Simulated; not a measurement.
**Al(111) / 1 layer Cd(0001) / Al(111): resistance against film thickness**

How does the resistance across the layers grow with the film in Al(111) / 1 layer Cd(0001) / Al(111)?

Program: an electronic-structure code. Level of theory: plane-wave DFT, PBE, PAW files; ballistic transport by layer matching (Landauer), zero bias; PAW set soft_1. Results are calculated unless marked as measured.

## (1) Set-up

The cell holds 9 atoms: 8 Al and 1 Cd. Its edges and angles: a = 2.862 Å, b = 2.862 Å, c = 21.739 Å, α = 90.0°, β = 90.0°, γ = 120.0°. It derives from Al and Cd. Regions: lead, 8 atoms (8 Al); films, 1 atom (1 Cd). The structure is stacked along c, and the current runs across the ab planes.

## (2) With 1 layer

The film is laid into the lead at the lead's in-plane lattice, and the cell closes on the lead's own image. The mesh across the current, 30×30, is finer than the density's, because channels open and close sharply across the zone. Energies from -1 to 1 eV in steps of 0.036 eV cover the slope of the Fermi function at 300 K, so the program can form a conductance.

Input file input.yaml:

```yaml
crystal:
  lattice:
    - [2.862347037, 0.0, 0.0]
    - [-1.4311735185, 2.4788652485, 0.0]
    - [0.0, 0.0, 21.7389406569]
  atoms:
    - { symbol: Al, position: [0.0, 0.0, 0.0537536903] }
    - { symbol: Al, position: [0.3333333333, 0.6666666667, 0.161261071] }
    - { symbol: Al, position: [0.6666666667, 0.3333333333, 0.2687684517] }
    - { symbol: Al, position: [0.0, 0.0, 0.3762758324] }
    - { symbol: Cd, position: [0.3333333333, 0.6666666667, 0.5] }
    - { symbol: Al, position: [0.6666666667, 0.3333333333, 0.6237241676] }
    - { symbol: Al, position: [0.0, 0.0, 0.7312315483] }
    - { symbol: Al, position: [0.3333333333, 0.6666666667, 0.838738929] }
    - { symbol: Al, position: [0.6666666667, 0.3333333333, 0.9462463097] }
kpoints:
  mp_grid: { grid: [15, 15, 2] }
hamiltonian:
  xc: pbe
  pseudopotentials: { kind: paw, paw: { folder: soft_1 } }
scf:
  occupations: { method: fermi_dirac, width: 0.1 }
output:
  transmission: { leads: [[0, 1]], kmesh: [30, 30], e_range: [-1.0, 1.0], de: 0.036 }
  write_potential: true
  write_density: true
  volumetric_format: npy
  elf: true
```

Started as:

```console
> dft run input.yaml --threads 4 --pin off --max-ram 8192MiB --backend cpu --events-out ev --progress --plain --runs-dir out
```

Numbers of over 12 decimals in the logs are rounded to 6 here.

The program printed:

```text
Engine: dft, x86_64-unknown-linux-gnu
Pseudopotentials: kind: paw
Pseudopotential: Al, paw, valence charge 3, recommended cutoff 420 eV (normal), soft_1/Al.paw
Pseudopotential: Cd, paw, valence charge 20, recommended cutoff 420 eV (normal), soft_1/Cd.paw
Functional definition: PBE
  parameter kappa = 0.804
  parameter beta = 0.066725
  exchange = pbe_x(kappa = kappa, mu = beta*pi^2/3)
  correlation = pbe_c(beta = beta)
Crystal: 9 atoms, lattice volume = 154.246 Å³
Basis set: ecut = 420 eV, 3001 PW (Γ)
Bands: 31, of which v1, the nominal top of the filled ones, is band 22 counted from 1 (21 counted from 0)
Symmetry: 12 space group operations
Space group: P-3m1 (ITA 164), of the structure as read, at distance tolerance 5.4e-5 Å
k-points: 54 of 450
Non-local potential: Al, projectors of the file, l = 0: 2, l = 1: 2, l = 2: 1
Non-local potential: Cd, projectors of the file, l = 0: 3, l = 1: 2, l = 2: 2, l = 3: 1
PAW form: soft (Blöchl's): semilocal exchange-correlation on the pseudo side does not see the compensation charge
PAW one-centre angular grid: Al, 110 points (default); XC on 64 Gauss nodes
PAW one-centre angular grid: Cd, 590 points (default); XC on 64 Gauss nodes
Initial density: superposition of atomic densities (chi_scale 0.1, normalization cell, long waves 7 % of neutral atoms (reshape's long-wave potential 1.07 eV rms, cloud 2.65 Å wide))
Initial wavefunctions: pseudopotential atomic-orbital guess
Functional: x = pbe(κ = 0.804, μ = 0.219515), c = pbe(β = 0.066725)
SCF iter   1: F=—  HF=-12560.072828 eV  |F-HF|=—  |Δ(HF+E_count)|=         —  Δρ=5.06e-2  dr2=1.95e2  ethr=3.10e-3  ⟨swp⟩=7.6  Hψ=8430  notcnv=0  defer=5
preconditioner: auto → Kerker (q_TF=auto, 2.214 Å⁻¹)  [metal: Δε(μ)=0.024 eV  Ē_g=7.156 eV  σ=0.100 eV  W_gap=0.06  n_scr=14 (ndim 8)  ℏωp=17.9 eV  f_vac=0.000  D(μ)=3.47/eV (n_scr^D=12)]
SCF iter   2: F=—  HF=-12556.556846 eV  |F-HF|=—  |Δ(HF+E_count)|=    3.52e0  Δρ=2.79e-2  dr2=7.29e1  ethr=3.10e-3  ⟨swp⟩=3.1  Hψ=3944  notcnv=0  defer=54
SCF iter   3: F=—  HF=-12554.517405 eV  |F-HF|=—  |Δ(HF+E_count)|=    2.04e0  Δρ=1.75e-2  dr2=2.02e0  ethr=3.10e-3  ⟨swp⟩=4.2  Hψ=4171  notcnv=0  defer=53
SCF iter   4: F=—  HF=-12554.300050 eV  |F-HF|=—  |Δ(HF+E_count)|=   2.17e-1  Δρ=2.73e-3  dr2=7.43e-2  ethr=3.10e-3  ⟨swp⟩=2.9  Hψ=3591  notcnv=0  defer=56
SCF iter   5: F=—  HF=-12554.289060 eV  |F-HF|=—  |Δ(HF+E_count)|=   1.10e-2  Δρ=6.88e-4  dr2=3.80e-3  ethr=1.69e-4  ⟨swp⟩=1.4  Hψ=2201  notcnv=0  defer=55
SCF iter   6: F=—  HF=-12554.288752 eV  |F-HF|=—  |Δ(HF+E_count)|=   3.09e-4  Δρ=1.85e-4  dr2=6.57e-5  ethr=8.64e-6  ⟨swp⟩=1.9  Hψ=1894  notcnv=0  defer=55
SCF iter   7: F=—  HF=-12554.288733 eV  |F-HF|=—  |Δ(HF+E_count)|=   1.87e-5  Δρ=5.20e-5  dr2=8.39e-6  ethr=1.49e-7  ⟨swp⟩=2.1  Hψ=2654  notcnv=0  defer=55
SCF iter   8: F=—  HF=-12554.288733 eV  |F-HF|=—  |Δ(HF+E_count)|=   2.59e-7  Δρ=8.11e-6  dr2=1.27e-7  ethr=1.91e-8  ⟨swp⟩=1.1  Hψ=1675  notcnv=0  defer=55
SCF iter   9: F=-12554.288733 eV  HF=-12554.288733 eV  |F-HF|=9.15e-9  |Δ(HF+E_count)|=   1.49e-8  Δρ=1.66e-6  dr2=1.21e-8  ethr=2.27e-10  ⟨swp⟩=9.5  Hψ=6991  notcnv=0
SCF 1 converged in 9 iterations: F = -12554.288733 eV  dr2 = 1.21e-8
  greatest PAW one-centre occupation: 1.000 electrons in one spin orbital (limit 2), on the Cd atom at site 4 (counted from 0), in its partial waves of l = 0
transmission: 246 of 2457 steps passed
transmission: 497 of 2457 steps passed
[...]
transmission: 2457 of 2457 steps passed
SCF converged after 9 iterations
Free energy (F): -12554.288733 eV
Harris-Foulkes:  -12554.288733 eV  (|F-HF|=9.15e-9)
Internal energy: -12554.172141 eV  (E = F + TS)
E sigma→0 (E₀):  -12554.230437 eV
Entropy (-TS):   -0.116592 eV (-12.955 meV/atom)
Fermi energy:    8.879127 eV
--- Per-component energies (eV) ---
  E_band       = -407.089082
  E_kinetic    = 619.748053
  E_local      = -13275.547826  (includes V_loc(G=0)·N_el)
  E_nonlocal   = 197.898869
  E_hartree    = 6531.150778
  E_xc         = -458.624326
  E_vxc        = -430.284806  (∫ρ·V_xc dr)
  E_paw        = -7852.013053  (= ΣΔE_a)
  E_vpaw       = -581.195965  (= ΣTr[D̂ρ^β])
  E_aug_tail   = 0.000312  (compensation charges beyond the density's cutoff)
  E_ewald      = 1683.215052
  E_smearing   = -0.116592  (= −TS)
  E_closure    = 0.000000  (closes the sum)
  Σ components = -12554.288733   (vs F -12554.288733, Δ=0.00e0)
--- Band table (eV; the first three rows and the last of 54) ---
  k-point 0: bands = [... 18 lower, 5.8743, 5.9439, 9.1658, 9.2651, 12.8483, 13.1818, 16.9900, 17.4563, ... 5 higher]
  k-point 1: bands = [... 18 lower, 4.5015, 7.4963, 7.4999, 10.9472, 11.1657, 14.8661, 15.2921, 19.1974, ... 5 higher]
  k-point 2: bands = [... 18 lower, 5.9694, 6.0582, 9.2764, 9.3560, 12.9469, 13.2595, 17.0331, 17.4201, ... 5 higher]
  k-point 53: bands = [... 18 lower, 6.8158, 6.8158, 6.9423, 7.4726, 7.4726, 7.7483, 7.9694, 8.7753, ... 5 higher]
--- Transmission ---
  basis      : 61 plane waves across, 27 finite elements along
  points     : 91, standing for a mesh of 30 x 30
  filling    : by the input's occupations and mesh, since the crystals that have channels conduct as metals do. If one of these is a semiconductor, that mesh has misplaced its level
  energies   : 56 from -1.000000 to 0.980000 eV about the Fermi level, 0.036000 eV apart; the leads are filled to 0.000000 eV, and channels, transmission and decay are at 0.008000 eV
  crystal 0  : Al1, at the sites [0, 1], period 2.3371 Å, over 18.70 Å; its Hamiltonian steps by up to 6.3 meV
    offset         : up to 0.0000 Å between an atom of the period and one for which it stands
    filled         : 2.9 meV over the level at which it is neutral
    channels       : 1.354444e0 a spin
    conductance    : 1.4724e15 S/m² at 300 K; may be off by some 0.0 % by where its bands' edges are placed, 3.7 % from the k-mesh, 0.1 % from the distance to neutral
    slowest decay  : 0.0212 /Å at (0.3333, 0.3000)
  junction   : crystal 0 to crystal 0, 0.70 to 20.10 Å
    transmission   : 8.993531e-1 a spin
    conductance    : 9.7696e14 S/m² at 300 K (9.9167e14 on every other point, 9.7641e14 on every other energy)
    error estimate : 0.1 % from the energy spacing and 0.0 % from band edges of the leads and from resonances (wavevectors taken as independent; lower de), 3.1 % from the k-mesh, 0.7 % from the steps of its leads' Hamiltonians or their offsets (lay more layers), 0.0 % from the distance to neutral
    resistance     : 3.4445e-4 Ω µm² beyond half of each lead's own
```

Run time: 57 s. Hardware: 4 threads of Intel Xeon Platinum 8375C at 2.90GHz (Ice Lake), shared host; peak memory 0.69 GiB.

Numbers from this step:

```
free energy                                                                : -12554.2887 eV
energy at zero smearing                                                    : -12554.2304 eV
Fermi energy                                                               : 8.879 eV
cell area                                                                  : 7.095 Å²
step of the lead's potential                                               : 6.3 meV
ballistic conductance of the lead                                          : 1.47e15 S/m²
estimated errors of the lead's conductance                                 : 0, 3.7, 0.1 % (band edges, k-mesh, distance from neutral)
lead conductance per cell                                                  : 1.348 G₀
conductance of the junction                                                : 9.77e14 S/m²
junction conductance per cell                                              : 0.8947 G₀
estimated errors of the junction's conductance                             : 0.1, 0, 3.1, 0.7, 0 % (energy step, band edges, k-mesh, leads' steps, distance from neutral)
area resistance that the stack adds (contact term taken off, spin by spin) : 0.3444 fΩ m²
```

Per spin. Table of transmission, zone mean by energy, zero at the Fermi level:

| energy (eV) | transmission, zone mean |
| --- | --- |
| -1.000 | 0.900 |
| -0.892 | 0.914 |
| -0.820 | 0.913 |
| -0.712 | 0.912 |
| -0.640 | 0.895 |
| -0.532 | 0.889 |
| -0.424 | 0.873 |
| -0.388 | 0.885 |
| -0.352 | 0.876 |
| -0.244 | 0.873 |
| -0.136 | 0.883 |
| -0.064 | 0.891 |
| 0.008 | 0.899 |
| 0.044 | 0.895 |
| 0.116 | 0.911 |
| 0.224 | 0.933 |
| 0.332 | 0.940 |
| 0.404 | 0.935 |
| 0.512 | 0.956 |
| 0.620 | 0.982 |
| 0.692 | 0.981 |
| 0.800 | 0.991 |
| 0.872 | 1.00 |
| 0.908 | 1.01 |
| 0.980 | 1.01 |

Per spin. Open channels, zone mean, lead against energy, zero at the Fermi level:

energy (eV), open channels, zone mean, lead and a bar from the least value:
```
   -1.000       1.23 
   -0.892       1.27 ####
   -0.820       1.28 ####
   -0.712       1.25 ##
   -0.640       1.28 ####
   -0.532       1.27 ###
   -0.424       1.24 #
   -0.352       1.24 #
   -0.244       1.29 #####
   -0.136       1.25 #
   -0.064       1.34 ##########
    0.008       1.35 ###########
    0.044       1.35 ###########
    0.116       1.39 ##############
    0.224       1.44 ###################
    0.332       1.46 #####################
    0.404       1.44 ###################
    0.512       1.47 ######################
    0.620       1.49 ########################
    0.692       1.49 ########################
    0.800       1.51 ##########################
    0.872       1.51 ##########################
    0.980       1.55 ##############################
```

Transmission over k1 and k2. At 0.0080 eV from the Fermi level.

Ten even steps from '_' (0.00) to '@' (1.30), each cell a mean:
```
@@##----##################--==**##@@@@@@%%%%++++==##%%@@@@@@
##--++##****##############**##++++++%%@@@@@@++--..==**@@@@@@
==**##******################********##++##%%==::____::==@@%%
--##******######################**######--##**::______..****
**##########################################++++::......==++
**############################################**==**====##++
++################################################++%%@@@@%%
--##############################################**++++@@@@%%
##****############################################**##**@@@@
%%--##**##########################################****==**@@
@@##==****##########################################**##--%%
@@@@==******########################################****##--
##@@@@==##**##############################################++
==%%@@%%++****##########################################**##
--%%@@@@%%--################################################
**++%%++++##++**############################################
**++==..::::--++**##########################################
++++++________--++##==##################################**##
--%%%%--::____::++%%++++##********################******####
##%%@@@@==::__::==@@@@%%##==********##############****##**--
%%@@@@@@%%##====**%%@@@@@@@@**++++==##################++--++
@@@@%%##++::****++##::++##%%@@@@##**##++::##****##::++++##@@
```
Columns: k1 (b1) from -0.5 to 0.467; rows upwards: k2 (b2) from -0.5 to 0.467.

Open channels over k1 and k2. At 0.0080 eV from the Fermi level.

Ten even steps from '0' (0.00) to '9' (2.00), each cell a mean:
```
998699955589969899999996999999
977999745557799797999997479999
589999444444459998969994005999
699884444444444488896996000399
666554444444444444466666633396
555544444444444444444444999999
764444444444444444444444979999
498444444444444444444444986999
989644444444444444444444599899
979974444444444444444444499799
996995444444444444444444469969
999899545555555555544444558998
999799444444444444444444444797
599969845544545444444444444499
699996944444444444444444444448
699999944444444444444444444444
569444855555444444444444444455
799100079979666444444444446699
499830049986999884444444489999
999995159999969899554444599986
999999979999999797997444999779
999966946966999998966844966899
```
Columns: k1 (b1) from -0.5 to 0.467; rows upwards: k2 (b2) from -0.5 to 0.467.

Valence density in the ca plane at fractional y = 0.667, with atoms of Al and Cd within 0.2 Å of it. It is the smooth field of the valence electrons, not physical close to the nuclei.

Ten steps, logarithmic in the rise over the least value, from '0' (0 e/Å³) to '9' (22 e/Å³), each cell a mean:
```
10000110000111111111000001110000011111111100
10000110000111111111000001110000011111111100
10001111000111000111000013331000011100011100
10010000100110000011000146763100011000001101
00110000110000000000000268985100000000000001
00110000110000000000000269985100000000000001
10010000110110000011000147863100010000001101
11001111000111000111000023431000011000011100
```
Columns run along c (16.0 Å, from fractional 0.07 to 0.81 of the cell), rows up along a (2.9 Å). Atoms in or near the plane, at fractional coordinates: Al at (0.16, 0.33), Cd at (0.50, 0.33).

ELF in the ca plane at fractional y = 0.667, with atoms of Al and Cd within 0.2 Å of it. It is the smooth field of the valence electrons, not physical close to the nuclei.

Ten even steps from '0' (0.13) to '9' (0.90), each cell a mean:
```
45445665444455655655542110001124555655655444
45445665444455656655542111011124555656654444
65555555555565544566642011110124666544566555
65553003555665322466641023431014665422356655
55651000565554211356531137962014565211245556
55651010565554211356531137962013565211245556
65553002555665322466631024531014665322356656
65555555555665544566641011210124666544566655
```
Columns run along c (16.0 Å, from fractional 0.07 to 0.81 of the cell), rows up along a (2.9 Å). Atoms in or near the plane, at fractional coordinates: Al at (0.16, 0.33), Cd at (0.50, 0.33).

Electrostatic potential energy in the ca plane at fractional y = 0.667, with atoms of Al and Cd within 0.2 Å of it. With pseudopotentials it is smooth inside the atoms' cores, unlike the true potential.

Ten even steps from '0' (-18 eV) to '9' (11 eV), each cell a mean:
```
57999888997545788644689998889998644788744589
47999889997545788644689998889998644788744589
68987556898766899766799974347998766899866789
89974454689888999988999730004899888999988898
99854995589999999999999610001799999999999998
99854995489999999999999610001799999999999998
89973553689888999988999720003899988999988898
78986446898767899766899963247999767899866789
```
Columns run along c (16.0 Å, from fractional 0.07 to 0.81 of the cell; values clipped at the 3rd and 97th percentile), rows up along a (2.9 Å). Atoms in or near the plane, at fractional coordinates: Al at (0.16, 0.33), Cd at (0.50, 0.33).

The lead's potential steps by 6.3 meV from period to period, small in itself. The program estimates the junction's conductance to 3.1 % from the k-mesh, 0 % from the leads' distance from neutral and 0.7 % from their steps.

By hand: 1/G − 1/G_lead = 1/0.9770 − 1/1.472 = 0.344 fΩ m² with G in 10¹⁵ S/m².

## (3) With 3 layers, k-mesh 15×15×1, film layers 3

The stack now holds 3 film layers; the k-mesh follows the cell, and the energies span -0.27 to 0.27 eV.

System of this step: Al(111) / 3 layers Cd(0001) / Al(111). The cell holds 11 atoms: 8 Al and 3 Cd. Its edges and angles: a = 2.862 Å, b = 2.862 Å, c = 27.823 Å, α = 90.0°, β = 90.0°, γ = 120.0°. It derives from Al and Cd. Regions: lead, 8 atoms (8 Al); films, 3 atoms (3 Cd). The structure is stacked along c, and the current runs across the ab planes.

Input file input.yaml:

```yaml
crystal:
  lattice:
    - [2.862347037, 0.0, 0.0]
    - [-1.4311735185, 2.4788652485, 0.0]
    - [0.0, 0.0, 27.8232768639]
  atoms:
    - { symbol: Al, position: [0.0, 0.0, 0.0419989454] }
    - { symbol: Al, position: [0.3333333333, 0.6666666667, 0.1259968361] }
    - { symbol: Al, position: [0.6666666667, 0.3333333333, 0.2099947268] }
    - { symbol: Al, position: [0.0, 0.0, 0.2939926175] }
    - { symbol: Cd, position: [0.3333333333, 0.6666666667, 0.3906610419] }
    - { symbol: Cd, position: [0.6666666667, 0.3333333333, 0.5] }
    - { symbol: Cd, position: [0.3333333333, 0.6666666667, 0.6093389581] }
    - { symbol: Al, position: [0.6666666667, 0.3333333333, 0.7060073825] }
    - { symbol: Al, position: [0.0, 0.0, 0.7900052732] }
    - { symbol: Al, position: [0.3333333333, 0.6666666667, 0.8740031639] }
    - { symbol: Al, position: [0.6666666667, 0.3333333333, 0.9580010546] }
kpoints:
  mp_grid: { grid: [15, 15, 1] }
hamiltonian:
  xc: pbe
  pseudopotentials: { kind: paw, paw: { folder: soft_1 } }
scf:
  occupations: { method: fermi_dirac, width: 0.1 }
output:
  transmission:
    leads: [[0, 1]]
    kmesh: [30, 30]
    e_range: [-0.27, 0.27]
    de: 0.036
  write_potential: true
  write_density: true
  volumetric_format: npy
```

The program printed:

```text
[...]
Crystal: 11 atoms, lattice volume = 197.417 Å³
Basis set: ecut = 420 eV, 3873 PW (Γ)
Bands: 53, of which v1, the nominal top of the filled ones, is band 42 counted from 1 (41 counted from 0)
Symmetry: 6 space group operations
[...]
k-points: 27 of 225 (time reversal used)
[...]
--- Transmission ---
  basis      : 61 plane waves across, 35 finite elements along
  points     : 91, standing for a mesh of 30 x 30
[...]
filled         : 0.7 meV over the level at which it is neutral
    channels       : 1.341111e0 a spin
[...]
slowest decay  : 0.0142 /Å at (0.3333, 0.3000)
  junction   : crystal 0 to crystal 0, 0.70 to 26.18 Å
    transmission   : 5.504466e-1 a spin
[...]
resistance     : 9.8941e-4 Ω µm² beyond half of each lead's own
[key lines of the parts left out:]
SCF converged after 10 iterations
Free energy (F): -29063.176637 eV
Fermi energy:    10.141628 eV
```

The job ended after 31 s (4 threads; peak memory 0.72 GiB).

Numbers from this step:

```yaml
free_energy: -29063.1766 eV
energy_at_zero_smearing: -29063.1081 eV
fermi_energy: 10.14 eV
step_of_the_lead_s_potential: 9.6 meV
estimated_errors_of_the_lead_s_conductance: 0, 3.7, 0 % (band edges, k-mesh, distance from neutral)
conductance_of_the_junction: 5.99e14 S/m²
junction_conductance_per_cell: 0.5487 G₀
estimated_errors_of_the_junction_s_conductance: 0.1, 0, 4.9, 2.8, 0 % (energy step, band edges, k-mesh, leads' steps, distance from neutral)
area_resistance_that_the_stack_adds_contact_term_taken_off_spin_by_spin: 0.9894 fΩ m²
```

Per spin. Transmission, zone mean against energy, zero at the Fermi level:

| energy (eV) | transmission, zone mean |
| --- | --- |
| -0.270 | 0.560 |
| -0.234 | 0.554 |
| -0.198 | 0.553 |
| -0.162 | 0.545 |
| -0.126 | 0.546 |
| -0.090 | 0.546 |
| -0.054 | 0.551 |
| -0.018 | 0.555 |
| 0.018 | 0.550 |
| 0.054 | 0.541 |
| 0.090 | 0.545 |
| 0.126 | 0.536 |
| 0.162 | 0.551 |
| 0.198 | 0.542 |
| 0.234 | 0.542 |
| 0.270 | 0.558 |

The conductance of the junction is 6.0e14 S/m², 39 % under the 9.8e14 S/m² of the last finished run.

(Continued in part 2 of 2.)

[Logs are printed without paths, hosts, clocks, repeated set-up lines and the standing remarks that a program may print on its own settings, such as how far it seeks lower states.]

[Hosts, paths, dates, database ids (printed as entryN), source tags and the programs' standing remarks are cut or masked in the printed files.]
